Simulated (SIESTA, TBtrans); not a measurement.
# 2 layers of Ni in Cu(100), on the host's in-plane sites (relaxed at zero bias, lead layers held): electron transport, part 3 of 3

A study of how the conductance of 2 layers of Ni in Cu(100), on the host's in-plane sites (relaxed at zero bias, lead layers held) changes with the level of theory. The current runs along the third cell vector; the first and last atoms are layers of the leads.

SIESTA 5.4.2 and TBtrans 5.4.2; PBE, numerical atomic orbitals (DZP), PseudoDojo norm-conserving files converted to PSML; other levels are named step by step (the session's first sound run).

So far, conductance (G₀): step 5 (transmission at zero bias, case PBE, DZP, periodic) 0.649.

In doubt: a PseudoDojo file used here is known to give poor structures and forces (steps 6, 7), which bears on pressures, cells, forces and phonons.

**6. The junction at zero bias, case basis SZP**

This step: PBE, numerical atomic orbitals (SZP), PseudoDojo norm-conserving files converted to PSML; periodic run of the junction (SIESTA 5.4.2).

Changed here: basis SZP. A smaller basis is cheaper as a rule and a larger one more complete; the conductance shows what that is worth. The electrode was run again at this level first.

DEV.fdf reads:

```
SystemLabel DEV
NumberOfAtoms 14
NumberOfSpecies 2
%block ChemicalSpeciesLabel
  1 29 Cu
  2 28 Ni
%endblock ChemicalSpeciesLabel
LatticeConstant 1.0 Ang
%block LatticeVectors
  2.573869 0.000000 0.000000
  0.000000 2.573869 0.000000
  0.000000 0.000000 25.131738
%endblock LatticeVectors
AtomicCoordinatesFormat Ang
%block AtomicCoordinatesAndAtomicSpecies
  0.000000 0.000000 0.910000 1
  1.286934 1.286934 2.730000 1
  0.000000 0.000000 4.550000 1
  1.286934 1.286934 6.370000 1
  -0.000000 -0.000000 8.198563 1
  1.286940 1.286940 9.982666 1
  -0.000000 -0.000000 11.741929 2
  1.286934 1.286934 13.390036 2
  0.000000 0.000000 15.149052 1
  1.286934 1.286934 16.933111 1
  0.000000 0.000000 18.761738 1
  1.286934 1.286934 20.581738 1
  0.000000 0.000000 22.401738 1
  1.286934 1.286934 24.221738 1
%endblock AtomicCoordinatesAndAtomicSpecies
%block DM.InitSpin
  7 0.70
  8 0.70
%endblock DM.InitSpin
XC.Functional GGA
XC.Authors PBE
PAO.BasisSize SZP
PAO.EnergyShift 0.01 Ry
PAO.SplitNorm 0.15
Mesh.Cutoff 300 Ry
ElectronicTemperature 300 K
Spin polarized
MaxSCFIterations 200
SCF.MustConverge true
SCF.DM.Tolerance 0.0001
SCF.H.Tolerance 0.001 eV
SCF.Mixer.Method Pulay
SCF.Mixer.Weight 0.05
SCF.Mixer.History 10
WriteMullikenPop 1
%block kgrid.MonkhorstPack
  10 0 0 0.0
  0 10 0 0.0
  0 0 2 0.0
%endblock kgrid.MonkhorstPack
%block TS.Elecs
  Left
  Right
%endblock TS.Elecs
%block TS.Elec.Left
  HS ELEC.TSHS
  DM-init bulk
  chemical-potential Left
  semi-inf-direction -A3
  electrode-position 1
  bulk true
  Eta 0.0001 eV
  Out-of-core true
  tbt.Out-of-core false
%endblock TS.Elec.Left
%block TS.Elec.Right
  HS ELEC.TSHS
  DM-init bulk
  chemical-potential Right
  semi-inf-direction +A3
  electrode-position end -1
  bulk true
  Eta 0.0001 eV
  Out-of-core true
  tbt.Out-of-core false
%endblock TS.Elec.Right
%block TS.ChemPots
  Left
  Right
%endblock TS.ChemPots
%block TS.ChemPot.Left
  mu V/2
  contour.eq
    begin
      C-Left
      T-Left
    end
%endblock TS.ChemPot.Left
%block TS.Contour.C-Left
  part circle
  from -130.0 eV + V/2 to -10 kT + V/2
  points 40
  method g-legendre
%endblock TS.Contour.C-Left
%block TS.Contour.T-Left
  part tail
  from prev to inf
  points 10
  method g-fermi
%endblock TS.Contour.T-Left
%block TS.ChemPot.Right
  mu -V/2
  contour.eq
    begin
      C-Right
      T-Right
    end
%endblock TS.ChemPot.Right
%block TS.Contour.C-Right
  part circle
  from -130.0 eV - V/2 to -10 kT - V/2
  points 40
  method g-legendre
%endblock TS.Contour.C-Right
%block TS.Contour.T-Right
  part tail
  from prev to inf
  points 10
  method g-fermi
%endblock TS.Contour.T-Right
TS.Elecs.Neglect.Principal true
TS.Contours.Eq.Pole 2.5 eV
%block TS.Contours.nEq
  neq
%endblock TS.Contours.nEq
%block TS.Contour.nEq.neq
  part line
  from -|V|/2 - 5 kT to |V|/2 + 5 kT
  delta 0.02 eV
  method mid-rule
%endblock TS.Contour.nEq.neq
Diag.ParallelOverK true
SaveElectrostaticPotential true
DM.UseSaveDM true
SolutionMethod diagon
TS.HS.Save true
```

On the command line:

```sh
$ OMP_NUM_THREADS=1 mpirun -n 4 siesta DEV.fdf > szp.scf0.out
```

What it wrote:

```text
[...]
initatomlists: Number of atoms, orbitals, and projectors:     14   182   252
siesta: k-grid: Number of k-points = 116
Attempting to read DM from file... Failed...
InitMesh: MESH = 30 x 30 x 270 = 243000
[...]
iscf     Eharris(eV)        E_KS(eV)     FreeEng(eV)     dDmax    Ef(eV) dHmax(eV)
[...]
scf:   39   -71024.088431   -71024.088433   -71024.105750  0.000034 -1.416410  0.001358
   scf:   40   -71024.088432   -71024.088432   -71024.105750  0.000007 -1.416407  0.001242
   scf:   41   -71024.088435   -71024.088434   -71024.105750  0.000014 -1.416396  0.001270
   scf:   42   -71024.088446   -71024.088440   -71024.105750  0.000067 -1.416362  0.000620
[...]
SCF Convergence by DM+H criterion
max |DM_out - DM_in|         :     0.0000669323
max |H_out - H_in|      (eV) :     0.0006200539
SCF cycle converged after 42 iterations
siesta:         Total =  -71024.088440
siesta:         Fermi =      -1.416362
Job completed
```

Wall time 1.8 min (4 MPI ranks of Arm Neoverse V1, shared host); peak memory 0.81 GiB.

Numbers from this step:

| Quantity | Value |
| --- | --- |
| free energy | -71024.1058 eV |
| Fermi energy | -1.416 eV |
| orbitals | 182 |

Mulliken moment by atom:

| atom | Mulliken moment (μB) |
| --- | --- |
| Cu1 | 0.004 |
| Cu2 | 0.003 |
| Cu3 | 0.003 |
| Cu4 | -0.001 |
| Cu5 | 0.000 |
| Cu6 | -0.028 |
| Ni7 | 0.599 |
| Ni8 | 0.599 |
| Cu9 | -0.028 |
| Cu10 | 0.000 |
| Cu11 | -0.001 |
| Cu12 | 0.003 |
| Cu13 | 0.003 |
| Cu14 | 0.004 |

The largest force on an atom between the electrode layers is 0.41 eV/Å.

**7. Transmission at zero bias, case basis SZP**

This step: PBE, numerical atomic orbitals (SZP), PseudoDojo norm-conserving files converted to PSML; Hamiltonian of the periodic cell between leads' self-energies (TBtrans 5.4.2).

TBT.fdf reads:

```
TS.Voltage 0 eV
TBT.HS DEV.TSHS
%block TBT.k
  20 0 0 0.0
  0 20 0 0.0
  0 0 1 0.0
%endblock TBT.k
%block TBT.Contour.line
  from -1.02 eV to 1.02 eV
  delta 0.04 eV
  method mid-rule
%endblock TBT.Contour.line
TBT.T.Bulk true
TBT.DOS.Gf true
TBT.T.Eig 0
TBT.Elecs.Eta 0.0001 eV
%include DEV.fdf
```

On the command line:

```sh
$ OMP_NUM_THREADS=1 mpirun -n 4 tbtrans TBT.fdf > szp.tbt0.out
```

What it wrote:

```text
[set-up: chosen lines alone; mixer, timer, moment and ruler lines and repeats of a warning are left out throughout]
                           *  WELCOME TO TBtrans  *
reinit: Reading from file TBT.fdf
reinit: System Label: DEV
tbt: Number of transport k-points = 202
tbt: Electronic temperature (reference)             =  300.0000 K
tbt: No applied bias
tbt:           >> Electrodes <<
tbt: >> Left
tbt:   Chemical shift                               =    0.000000 eV
tbt:   Electronic temperature                       =  300.000000 K
[...]
Left principal cell is perfect!
 Right principal cell is perfect!
Region (6): [A]-device
  [ 5 -- 10 ]
  [ 1 -- 4 ]
  [ 5 -- 8 ]
  [ 11 -- 14 ]
  [ 7 -- 10 ]
Region (3): [TRI] device region
tbt: [memory] sum of electrode and sparse: 3.210 MB
tbt: Estimated file size of DEV.TBT_UP.nc: 7.280 MB
[...]
Currents (ensure entire Fermi function window):
Left -> Right, V [V] / I [A]:  0.00000     V /  0.00000     A
Left -> Right, V [V] / P [W]:  0.00000     V /  0.00000     W
[...]
tbt: Estimated file size of DEV.TBT_DN.nc: 7.280 MB
[...]
Currents (ensure entire Fermi function window):
Left -> Right, V [V] / I [A]:  0.00000     V /  0.00000     A
Left -> Right, V [V] / P [W]:  0.00000     V /  0.00000     W
```

Wall time 97 s (4 MPI ranks); peak memory 0.25 GiB.

Numbers from this step:

```yaml
transmission_of_spin_up: 0.8198
transmission_of_spin_down: 0.4973
open_channels_spin_up: 0.9121
open_channels_spin_down: 0.9121
conductance: 0.6611 G₀
conductance_per_area: 7.73e14 S/m²
```

Each spin. Transmission against energy, zero at the Fermi level:

| energy (eV) | up | down |
| --- | --- | --- |
| -1.000 | 0.413 | 0.416 |
| -0.920 | 0.481 | 0.451 |
| -0.880 | 0.502 | 0.420 |
| -0.800 | 0.516 | 0.449 |
| -0.720 | 0.551 | 0.442 |
| -0.640 | 0.533 | 0.428 |
| -0.600 | 0.603 | 0.376 |
| -0.520 | 0.673 | 0.414 |
| -0.440 | 0.701 | 0.437 |
| -0.360 | 0.749 | 0.435 |
| -0.320 | 0.755 | 0.433 |
| -0.240 | 0.755 | 0.425 |
| -0.160 | 0.763 | 0.423 |
| -0.120 | 0.773 | 0.441 |
| -0.040 | 0.796 | 0.531 |
| 0.000 | 0.820 | 0.497 |
| 0.040 | 0.833 | 0.481 |
| 0.120 | 0.852 | 0.598 |
| 0.160 | 0.857 | 0.641 |
| 0.240 | 0.864 | 0.701 |
| 0.320 | 0.868 | 0.735 |
| 0.360 | 0.882 | 0.750 |
| 0.440 | 0.891 | 0.781 |
| 0.520 | 0.895 | 0.807 |
| 0.600 | 0.899 | 0.823 |
| 0.640 | 0.885 | 0.826 |
| 0.720 | 0.891 | 0.841 |
| 0.800 | 0.878 | 0.831 |
| 0.880 | 0.884 | 0.838 |
| 0.920 | 0.904 | 0.843 |
| 1.000 | 0.916 | 0.858 |

The conductance is 0.661 G0, 1.9 % over that of the case PBE, DZP, periodic. Per area that is a resistance of 0.00129 Ω µm².

**8. The ladder of levels**

This step: transmission of one junction over levels of basis, functional and code, with cost (SIESTA post-processed).

The levels are set side by side. They share one geometry, unless a row names other leads, so they differ by the settings that each row names.

Times from shared hosts. Ladder, by row:

| level | program | T at E_F, sum over listed spins | conductance (G0) | r.m.s. of T(E) from the first row | core-minutes, all zero-bias steps |
| --- | --- | --- | --- | --- | --- |
| PBE, DZP, periodic | TBtrans | 1.26 | 0.6486 | 0 | 34.05 |
| basis SZP | TBtrans | 1.317 | 0.6611 | 0.04203 | 14.86 |

1e-10 stands for smaller values and for energies where a level's lead has no channel. Transmission against energy, zero at the Fermi level:

| energy (eV) | PBE, DZP, periodic | basis SZP |
| --- | --- | --- |
| -1.000 | 0.835 | 0.829 |
| -0.960 | 0.922 | 0.883 |
| -0.880 | 1.01 | 0.922 |
| -0.840 | 1.01 | 0.965 |
| -0.800 | 1.02 | 0.965 |
| -0.720 | 1.03 | 0.994 |
| -0.680 | 1.01 | 0.934 |
| -0.640 | 0.950 | 0.961 |
| -0.560 | 1.06 | 1.04 |
| -0.520 | 1.12 | 1.09 |
| -0.440 | 1.17 | 1.14 |
| -0.400 | 1.21 | 1.17 |
| -0.360 | 1.24 | 1.18 |
| -0.280 | 1.26 | 1.18 |
| -0.240 | 1.26 | 1.18 |
| -0.200 | 1.23 | 1.17 |
| -0.120 | 1.27 | 1.21 |
| -0.080 | 1.32 | 1.28 |
| -0.040 | 1.33 | 1.33 |
| 0.000 | 1.26 | 1.32 |
| 0.040 | 1.28 | 1.31 |
| 0.080 | 1.37 | 1.39 |
| 0.120 | 1.44 | 1.45 |
| 0.200 | 1.49 | 1.52 |
| 0.240 | 1.52 | 1.56 |
| 0.280 | 1.56 | 1.58 |
| 0.360 | 1.60 | 1.63 |
| 0.400 | 1.63 | 1.66 |
| 0.440 | 1.65 | 1.67 |
| 0.520 | 1.67 | 1.70 |
| 0.560 | 1.67 | 1.71 |
| 0.640 | 1.69 | 1.71 |
| 0.680 | 1.68 | 1.72 |
| 0.720 | 1.70 | 1.73 |
| 0.800 | 1.68 | 1.71 |
| 0.840 | 1.70 | 1.72 |
| 0.880 | 1.72 | 1.72 |
| 0.960 | 1.74 | 1.76 |
| 1.000 | 1.75 | 1.77 |

**9. Results**

| Quantity | Value |
| --- | --- |
| conductance, PBE, DZP, periodic | 0.649 G₀ |
| conductance, basis SZP | 0.661 G₀ |
| largest force component left on a free atom in the relaxation shown, at its settings | 0.0661 eV/Å |

What this shows: The conductance is 0.649 G0 by PBE, DZP, periodic and spans 0.649 (PBE, DZP, periodic) to 0.661 G0 (basis SZP) over the 2 levels of the ladder counted here; side tests aren't counted. So the choice hardly matters here. In the case PBE, DZP, periodic the junction passes 72 % of what the lead's channels allow. Its spin polarisation (up − down)/(up + down) at the Fermi level is 23 %, and it runs from 15 to 23 % within 0.08 eV. Among rungs that give a conductance the cost spans 15 to 34 core-minutes on shared hosts, where costs within about 30 % count as alike and the number of cycles enters too; among the ladder's rungs the cheapest within 10 % of the conductance by PBE, DZP, periodic is basis SZP, a match at the Fermi level that need not hold over the whole curve. The transverse mesh and the energy step were not refined, so the conductance is not shown to be converged. The join to the bulk electrodes is poor in 1 of the transmission runs shown, as the density of states beside them shows, so differences of a few per cent between cases aren't significant. The film keeps the host's in-plane lattice and layer stacking, a strained phase that need not be stable. Of the session's 8 records, 1 is not shown: repeated electrode runs and relaxations, cycles of the same form as earlier ones, some side tests of settings, or summaries that rest on unsound runs.

[Logs are printed without paths, hosts, clocks, repeated set-up lines and the standing remarks that a program may print on its own settings, such as how far it seeks lower states.]

[Hosts, paths, dates, database ids (printed as entryN), source tags and the programs' standing remarks are cut or masked in the printed files.]

[The hand estimate by Mott's formula is printed only where it lies within 25 % of the full integral.]
